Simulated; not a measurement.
# AlGaP2: gaps of superlattices, part 4 of 4

Aim: follow the gap through superlattices (AlGaP2).

LDA, HSE06 and G0W0, plane waves, PAW. Known limits of the many-body steps: not at the basis limit; no spin-orbit coupling; coarse k mesh.

So far. Step 18 (AlGaP2, (GaP)6(AlP)6 along [001]: LDA): The gap is indirect, with the least direct gap 0.000 eV higher. Step 19 (AlGaP2, (GaP)6(AlP)6 along [001]: G0W0): The gap on the mesh goes from 1.13 eV to 1.81 eV, a correction of +0.69 eV. Between the two edge states, bare exchange in place of the xc potential would open the gap by 5.78 eV, and correlation takes back 5.10 eV. The start differs from the 1.15 eV found before because the density comes from another mesh.

The structure was built from a prototype and need not be the compound's stable phase.

## (20) AlGaP2, (GaP)6(AlP)6 along [001]: HSE06

This step: DFT, HSE06, plane waves, PAW.

input.yaml reads:

```yaml
crystal:
  lattice:
    - [3.8299841235, 0.0, 0.0]
    - [0.0, 3.8299841235, 0.0]
    - [0.0, 0.0, 32.4397634026]
  atoms:
    - { symbol: Ga, position: [0.0, 0.0, 0.0224343853] }
    - { symbol: P, position: [0.5, 0.0, 0.0637954948] }
    - { symbol: Ga, position: [0.5, 0.5, 0.1051226215] }
    - { symbol: P, position: [0.0, 0.5, 0.1464623437] }
    - { symbol: Ga, position: [0.0, 0.0, 0.1878039004] }
    - { symbol: P, position: [0.5, 0.0, 0.2291456451] }
    - { symbol: Ga, position: [0.5, 0.5, 0.2704873897] }
    - { symbol: P, position: [0.0, 0.5, 0.3118289465] }
    - { symbol: Ga, position: [0.0, 0.0, 0.3531686687] }
    - { symbol: P, position: [0.5, 0.0, 0.3944957954] }
    - { symbol: Ga, position: [0.5, 0.5, 0.4358569048] }
    - { symbol: P, position: [0.0, 0.5, 0.4773690039] }
    - { symbol: Al, position: [0.0, 0.0, 0.5191990442] }
    - { symbol: P, position: [0.5, 0.0, 0.5611632729] }
    - { symbol: Al, position: [0.5, 0.5, 0.6031584752] }
    - { symbol: P, position: [0.0, 0.5, 0.6451568191] }
    - { symbol: Al, position: [0.0, 0.0, 0.6871513693] }
    - { symbol: P, position: [0.5, 0.0, 0.7291456451] }
    - { symbol: Al, position: [0.5, 0.5, 0.7711399209] }
    - { symbol: P, position: [0.0, 0.5, 0.8131344711] }
    - { symbol: Al, position: [0.0, 0.0, 0.855132815] }
    - { symbol: P, position: [0.5, 0.0, 0.8971280172] }
    - { symbol: Al, position: [0.5, 0.5, 0.9390922459] }
    - { symbol: P, position: [0.0, 0.5, 0.9809222863] }
kpoints:
  mp_grid: { grid: [4, 4, 1] }
  band_path:
    path:
      - [0.0, 0.0, 0.0]
      - [0.0, 0.5, 0.0]
      - [0.5, 0.5, 0.0]
      - [0.0, 0.0, 0.5]
      - [0.0, 0.5, 0.5]
      - [0.5, 0.5, 0.5]
    npoints: 1
hamiltonian:
  xc: hse06
scf:
  occupations: { method: fixed }
  n_extra_bands: 12
output:
  eigenvalues: true
```

On the command line:

```
dft run input.yaml --threads 3 --pin off --max-ram 92160MiB --backend cuda --events-out ev --progress --plain --runs-dir out --devices 1 --max-vram 13GiB  # rebuilt from the run's record
```

Numbers of over 12 decimals in the logs are rounded to 6 here.

Log:

```text
[...]
GPUs: using 1 of 1 available (devices: 1).
[...]
GPU FFT provider: cuFFT
GPU libraries: cuBLAS 13.8.2, cuFFT 12.4.0, cuSOLVER 12.3.4
Crystal: 24 atoms, lattice volume = 475.852 Å³
Basis set: ecut = 420 eV, 9269 PW (Γ)
Bands: 90, of which v1, the nominal top of the filled ones, is band 78 counted from 1 (77 counted from 0)
Symmetry: 8 space group operations
[...]
k-points: 6 of 16
[...]
E sigma→0 (E₀):  -35015.776263 eV
Fermi energy:    5.988271 eV
[...]
--- Band table (eV; the first three rows and the last of 6) ---
  k-point 0: bands = [... 74 lower, 5.5963, 5.9807, 5.9883, 5.9883, 7.9442, 8.1801, 8.3616, 8.5396, ... 8 higher]
  k-point 1: bands = [... 74 lower, 5.2925, 5.3616, 5.4849, 5.7315, 8.8610, 9.0476, 9.1039, 9.4162, ... 8 higher]
  k-point 2: bands = [... 74 lower, 4.8385, 4.8401, 4.8542, 4.8618, 8.9268, 8.9504, 9.4824, 9.5006, ... 8 higher]
  k-point 5: bands = [... 74 lower, 3.1962, 3.1994, 3.1999, 3.1999, 7.9781, 8.0076, 8.5876, 8.6394, ... 8 higher]
[key lines of the parts left out:]
Free energy (F): -35015.776263 eV
```

It took 75 s on 1 × NVIDIA H100 80GB HBM3 (shared by 6 runs) with 3 threads of AMD EPYC 7R13 (Zen 3), shared host; peak memory 2.1 GiB; 2.9 min of CPU time.

Numbers from this step:

```yaml
gap: 1.955 eV
valence_top_at: Γ
conduction_bottom_at: Z
least_direct_gap: 1.956 eV
```

The gap stands +0.80 eV against LDA.

## (21) AlGaP2, (GaP)6(AlP)6 along [001]: LDA+SOC

This step: DFT, LDA with spin-orbit coupling, plane waves, PAW.

Changes to input.yaml since step 20:

```diff
@@ -31,3 +31,3 @@
 kpoints:
-  mp_grid: { grid: [4, 4, 1] }
+  mp_grid: { grid: [6, 6, 2] }
   band_path:
@@ -42,6 +42,9 @@
 hamiltonian:
-  xc: hse06
+  xc: lda
 scf:
-  occupations: { method: fixed }
-  n_extra_bands: 12
+  occupations: { method: fermi_dirac, width: 0.02 }
+  n_extra_bands: 24
+magnetization:
+  noncollinear: true
+  spin_orbit: true
 output:
```

Log:

```text
[...]
GPUs: using 1 of 1 available (devices: 1).
[...]
GPU FFT provider: cuFFT
GPU libraries: cuBLAS 13.8.2, cuFFT 12.4.0, cuSOLVER 12.3.4
Crystal: 24 atoms, lattice volume = 475.852 Å³
Basis set: ecut = 420 eV, 9269 PW (Γ)
Bands: 180, of which v1, the nominal top of the filled ones, is band 156 counted from 1 (155 counted from 0)
[...]
k-point 0: bands = [... 152 lower, 6.2285, 6.2285, 6.2475, 6.2475, 7.3722, 7.3722, 7.5883, 7.5883, ... 20 higher]
  k-point 1: bands = [... 152 lower, 6.1982, 6.1982, 6.2364, 6.2364, 7.3719, 7.3719, 7.6014, 7.6014, ... 20 higher]
  k-point 2: bands = [... 152 lower, 5.8900, 5.8921, 6.1260, 6.1294, 7.8998, 7.9014, 8.0937, 8.0947, ... 20 higher]
  k-point 19: bands = [... 152 lower, 3.6054, 3.6054, 3.6179, 3.6179, 7.4565, 7.4565, 7.4925, 7.4925, ... 20 higher]
[key lines of the parts left out:]
SCF converged after 10 iterations
Magnetization: |M| = 0.0000 μB,  M = (+0.0000, +0.0000, +0.0000) μB
Free energy (F): -34043.273875 eV
Fermi energy:    6.809514 eV
```

Wall time 14 s (1 × NVIDIA H100 80GB HBM3 (shared by 6 runs) with 3 threads); peak memory 1.4 GiB; 30 s of CPU time.

Numbers from this step:

* gap: 1.124 eV
* valence top at: Γ
* conduction bottom at: Z
* least direct gap: 1.125 eV

The gap stands −0.03 eV against LDA.

## (22) The series together

Gaps in eV; G0W0 is the gap on the mesh, lowered by the amount that the mesh misses the start's edges, a rough step that assumes the same correction there; * marks bindings not settled in the k mesh.

```
                          member  atoms  space group   LDA  HSE06  spin-orbit change  G0W0  exciton binding  GW time
AlGaP2, (GaP)1(AlP)1 along [001]      4        P-4m2  1.42   2.24              −0.03  2.10                -     20 s
AlGaP2, (GaP)2(AlP)2 along [001]      8        P-4m2  1.37   2.16              −0.03  2.04                -     28 s
AlGaP2, (GaP)3(AlP)3 along [001]     12        P-4m2  1.32   2.14              −0.03  2.01                -     56 s
AlGaP2, (GaP)4(AlP)4 along [001]     16        P-4m2  1.26   2.07              −0.03  1.94                -  2.4 min
AlGaP2, (GaP)6(AlP)6 along [001]     24        P-4m2  1.15   1.96              −0.03  1.81                -  1.9 min
```

Where the band-edge states of (GaP)1(AlP)1 along [001] lie (the cut between layers is rough, so equal layers can differ by a few per cent):

Share of the window's density in each layer, cut midway between layers. Edge layer shares, by row:

```
         states  window from the valence top (eV)    GaP    AlP
   valence edge                        -0.08 to 0  0.476  0.524
conduction edge                       1.37 to 1.5  0.507  0.493
```

Where the band-edge states of (GaP)2(AlP)2 along [001] lie (the cut between layers is rough, so equal layers can differ by a few per cent):

Share of the window's density in each layer, cut midway between layers. Edge layer shares, by row:

```
         states  window from the valence top (eV)    GaP    AlP
   valence edge                        -0.08 to 0  0.546  0.454
conduction edge                      1.32 to 1.45  0.445  0.555
```

Where the band-edge states of (GaP)3(AlP)3 along [001] lie (the cut between layers is rough, so equal layers can differ by a few per cent):

Share of the window's density in each layer, cut midway between layers. Edge layer shares, by row:

```
         states  window from the valence top (eV)    GaP    AlP
   valence edge                        -0.08 to 0  0.602  0.398
conduction edge                       1.27 to 1.4  0.343  0.657
```

Where the band-edge states of (GaP)4(AlP)4 along [001] lie (the cut between layers is rough, so equal layers can differ by a few per cent):

Share of the window's density in each layer, cut midway between layers. Edge layer shares, by row:

```
         states  window from the valence top (eV)    GaP    AlP
   valence edge                        -0.08 to 0  0.733  0.267
conduction edge                      1.21 to 1.34   0.26   0.74
```

Where the band-edge states of (GaP)6(AlP)6 along [001] lie (the cut between layers is rough, so equal layers can differ by a few per cent):

Share of the window's density in each layer, cut midway between layers. Edge layer shares, by row:

```
         states  window from the valence top (eV)    GaP    AlP
   valence edge                        -0.08 to 0  0.839  0.161
conduction edge                       1.1 to 1.23  0.147  0.853
```

## (23) Results

```yaml
algap2_gap_1_alp_1_along_001: LDA 1.42, HSE06 2.24, G0W0 2.10 eV
algap2_gap_2_alp_2_along_001: LDA 1.37, HSE06 2.16, G0W0 2.04 eV
algap2_gap_3_alp_3_along_001: LDA 1.32, HSE06 2.14, G0W0 2.01 eV
algap2_gap_4_alp_4_along_001: LDA 1.26, HSE06 2.07, G0W0 1.94 eV
algap2_gap_6_alp_6_along_001: LDA 1.15, HSE06 1.96, G0W0 1.81 eV
```

G0W0 lies −0.14 to −0.12 eV from HSE06 over the members, a nearly fixed distance. The G0W0 correction on the mesh lies between +0.68 and +0.70 eV for the least gap; direct gaps can shift otherwise. The structures are generated and relaxed with symmetry kept; the mixed members are model cells. Bands and cutoff are finite, so the gap is not at the basis limit. The miss can reach some tenths of an eV and take either sign; the mesh is an error of its own. For (GaP)1(AlP)1 along [001]: the 4×4×4 mesh is coarse for this cell (its supercell is 15 Å along the shortest edge). The RPA ε∞ on it, from the LDA start, is 10.10 and 12.04; such meshes misread the long-range screening, most where the gap is narrow. The many-body steps are scalar-relativistic: spin-orbit coupling is not in them. For (GaP)2(AlP)2 along [001]: the 4×4×2 mesh is coarse for this cell (its supercell is 15 Å along the shortest edge). The RPA ε∞ on it, from the LDA start, is 9.96 and 11.90; such meshes misread the long-range screening, most where the gap is narrow. For (GaP)3(AlP)3 along [001]: the 4×4×2 mesh is coarse for this cell (its supercell is 15 Å along the shortest edge). The RPA ε∞ on it, from the LDA start, is 9.14 and 11.56; such meshes misread the long-range screening, most where the gap is narrow. For (GaP)4(AlP)4 along [001]: the 4×4×2 mesh is coarse for this cell (its supercell is 15 Å along the shortest edge). The RPA ε∞ on it, from the LDA start, is 9.10 and 11.57; such meshes misread the long-range screening, most where the gap is narrow. For (GaP)6(AlP)6 along [001]: the 4×4×1 mesh is coarse for this cell (its supercell is 15 Å along the shortest edge). The RPA ε∞ on it, from the LDA start, is 9.13 and 11.63; such meshes misread the long-range screening, most where the gap is narrow.

[Paths, hosts, dates, memory and timing lines, banners, echoed tables and standing remarks are left out of the program output.]

[Logs are printed without paths, hosts, clocks, repeated set-up lines and the standing remarks that a program may print on its own settings, such as how far it seeks lower states.]

[Runs of the session that timed out or met a known fault of the program may be left out.]

[Cells called generated may have been cut or substituted from an entry of the Crystallography Open Database or the Materials Project.]

[Hosts, paths, dates, database ids (printed as entryN), source tags and the programs' standing remarks are cut or masked in the printed files.]
